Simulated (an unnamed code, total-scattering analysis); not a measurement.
## From S(Q) to neighbour shells

The sample: MgCl2 (Mg 33.3, Cl 66.7 atom %) at 1050 K, fixed volume (mean pressure -0.5 GPa), ρ₀ = 0.0317 Å⁻³. The data come from ab initio molecular dynamics with the unnamed code (LDA, plane waves, PAW default files, Langevin thermostat, no spin, fixed volume), at a lowered cutoff of 330 eV. The average runs over 1.01 ps of 72 atoms, so shells between rare elements are rough. Mean temperature 1063 K, largest m.s.d. 2.42 Å², energy drift -18 meV an atom (last third less first, no steady trend), Langevin friction 10 ps⁻¹; the first quarter of the run is discarded. Preparation: a classical melt of SiO2 with the elements renamed and the cell rescaled, then 0.2 ps at 1560 K with a cheaper basis and a friction of 10 ps⁻¹ (mean temperature of the first stage 1867 K), too short to forget the start in full. So short a stretch relaxes bonds and nearest shells but still remembers its start. It is a liquid as far as so short a run tells.

S(Q) is the Faber–Ziman total, Σ ci cj fi fj (Sij − 1)/⟨f⟩² + 1. Below 4 Å⁻¹ the partials are summed on the cell's own reciprocal vectors (from 0.48 Å⁻¹) and folded with a Gaussian of σ = 0.10 Å⁻¹; above it they are transforms of g(r) out to 8.9 Å, tapered over the last 40 %. The fold lowers sharp peaks, and with so few vectors their positions are good to about 0.1 Å⁻¹. X-rays take neutral-atom form factors, neutrons coherent lengths (Mg 5.375, Cl 9.5792 fm). G(r) = 4πrρ₀[g(r) − 1] carries the resolution of a Lorch-windowed transform up to 20 Å⁻¹. The patterns are simulated, not measured. The cell is small: beyond half the box only the part of each shell inside it is counted, and low-Q values rest on few vectors.

| Q (Å⁻¹) | X-ray | neutron |
| --- | --- | --- |
| 0.6 | 0.30 | 0.25 |
| 0.9 | 0.39 | 0.34 |
| 1.2 | 0.59 | 0.51 |
| 1.5 | 0.40 | 0.35 |
| 1.8 | 0.78 | 0.83 |
| 2.1 | 1.13 | 1.25 |
| 2.4 | 0.97 | 0.99 |
| 2.7 | 0.90 | 0.88 |
| 3.0 | 0.99 | 0.94 |
| 3.3 | 1.22 | 1.18 |
| 3.6 | 1.22 | 1.20 |
| 3.9 | 1.12 | 1.14 |
| 4.2 | 0.90 | 0.93 |
| 4.5 | 0.80 | 0.82 |
| 4.8 | 0.84 | 0.85 |
| 5.1 | 0.94 | 0.94 |
| 5.4 | 1.04 | 1.03 |
| 5.7 | 1.11 | 1.11 |
| 6.0 | 1.12 | 1.11 |
| 6.3 | 1.06 | 1.05 |
| 6.6 | 0.99 | 0.99 |
| 6.9 | 0.94 | 0.95 |
| 7.2 | 0.93 | 0.93 |
| 7.5 | 0.95 | 0.96 |
| 7.8 | 0.99 | 0.99 |
| 8.1 | 1.02 | 1.02 |
| 8.4 | 1.04 | 1.04 |
| 8.7 | 1.03 | 1.03 |
| 9.0 | 1.02 | 1.02 |
| 9.3 | 1.00 | 1.00 |
| 9.6 | 0.98 | 0.98 |
| 9.9 | 0.98 | 0.98 |
| 10.2 | 0.98 | 0.98 |
| 10.5 | 0.99 | 0.99 |
| 10.8 | 1.00 | 1.00 |
| 11.1 | 1.01 | 1.02 |
| 11.4 | 1.02 | 1.02 |
| 11.7 | 1.01 | 1.01 |
| 12.0 | 1.01 | 1.01 |

G(r):

X-ray, r (Å) and value: 1.0 -0.39, 1.1 -0.43, 1.2 -0.47, 1.3 -0.51, 1.4 -0.56, 1.5 -0.61, 1.6 -0.67, 1.7 -0.72, 1.8 -0.75, 1.9 -0.76, 2.0 -0.64, 2.1 -0.23, 2.2 0.45, 2.3 1.02, 2.4 1.09, 2.5 0.69, 2.6 0.13, 2.7 -0.34, 2.8 -0.62, 2.9 -0.74, 3.0 -0.69, 3.1 -0.50, 3.2 -0.23, 3.3 0.06, 3.4 0.29, 3.5 0.42, 3.6 0.48, 3.7 0.50, 3.8 0.50, 3.9 0.47, 4.0 0.38, 4.1 0.25, 4.2 0.13, 4.3 0.04, 4.4 -0.06, 4.5 -0.17, 4.6 -0.26, 4.7 -0.32, 4.8 -0.34, 4.9 -0.35, 5.0 -0.34, 5.1 -0.29, 5.2 -0.23, 5.3 -0.16, 5.4 -0.11, 5.5 -0.07, 5.6 -0.04, 5.7 0.00, 5.8 0.03, 5.9 0.04, 6.0 0.03

neutron, r (Å) and value: 1.0 -0.39, 1.1 -0.43, 1.2 -0.47, 1.3 -0.51, 1.4 -0.55, 1.5 -0.59, 1.6 -0.63, 1.7 -0.67, 1.8 -0.71, 1.9 -0.75, 2.0 -0.68, 2.1 -0.33, 2.2 0.29, 2.3 0.83, 2.4 0.88, 2.5 0.48, 2.6 -0.06, 2.7 -0.47, 2.8 -0.69, 2.9 -0.74, 3.0 -0.64, 3.1 -0.42, 3.2 -0.13, 3.3 0.19, 3.4 0.43, 3.5 0.57, 3.6 0.62, 3.7 0.63, 3.8 0.61, 3.9 0.56, 4.0 0.44, 4.1 0.29, 4.2 0.15, 4.3 0.04, 4.4 -0.07, 4.5 -0.18, 4.6 -0.28, 4.7 -0.34, 4.8 -0.36, 4.9 -0.38, 5.0 -0.37, 5.1 -0.34, 5.2 -0.28, 5.3 -0.22, 5.4 -0.16, 5.5 -0.12, 5.6 -0.09, 5.7 -0.05, 5.8 -0.01, 5.9 0.01, 6.0 0.01

Q: Assign the low-r maxima. Which coordination numbers can be read off, and what are they?

Each pair enters with the weight ci cj fi fj (2 − δij)/⟨f⟩², taking f = Z for X-rays at Q = 0: Cl–Cl 0.55 / 0.61; Mg–Cl 0.39 / 0.34; Mg–Mg 0.07 / 0.05 (X-ray / neutron).

| radiation | maximum (Å) | G (Å⁻²) | pairs that make it (share of the curvature of G, each pair at the same resolution) |
| --- | --- | --- | --- |
| X-ray | 2.36 | 1.14 | Mg–Cl 100 % |
| X-ray | 3.77 | 0.50 | Cl–Cl 85 %, Mg–Mg 15 % |
| neutron | 2.36 | 0.94 | Mg–Cl 100 % |
| neutron | 3.68 | 0.63 | Cl–Cl 100 % |

Where a peak stands clear its area gives a rough count; most overlap. The maxima can be assigned, but 2 totals can't separate 3 partials, so the counts below come from the model itself.

From the coordinates:

| pair | first peak (Å) | g there | first minimum (Å) | g there | neighbours |
| --- | --- | --- | --- | --- | --- |
| Mg–Cl | 2.33 | 6.8 | 3.28 | 0.27 | 4.5 Cl per Mg, 2.2 Mg per Cl |
| Cl–Cl | 3.68 | 2.2 | 5.20 | 0.65 | 11.8 |
| Mg–Mg | 3.84 | 1.9 | 5.12 | 0.65 | 5.1 |

Bonded neighbours (only these pairs count: cutoffs Mg–Cl 3.28 Å): Mg: 3 3.6 %, 4 52 %, 5 40 %, 6 3.9 %; Cl: 1 0.7 %, 2 77 %, 3 22 %. For Mg–Cl g doesn't fall to zero at the cutoff, so those shares hang on where it is put. Cl–Mg–Cl peak at 92° and Mg–Cl–Mg peak at 116°. These counts come from 15 frames.

Unlike atoms are nearest: the pair functions peak at 2.33 Å (Mg–Cl) and 3.68 Å (Cl–Cl). The ratio of these peaks, 1.57 (±0.04), compares with 1.73 for a triangle, 1.63 for a tetrahedron and 1.41 for an octahedron, and Mg has 4.5 anions.

Wall times in the study that this comes from, which may hold more runs than are used here (unnamed code, LDA, MgCl2, 72 atoms, k-mesh 1×1×1), all on 4 threads of Arm Neoverse V1, shared host:

| run | cutoff | wall time |
| --- | --- | --- |
| dynamics stopped short of 100 steps | 320 eV | 16 min |
| dynamics stopped short of 547 steps | 330 eV | 1.6 h |
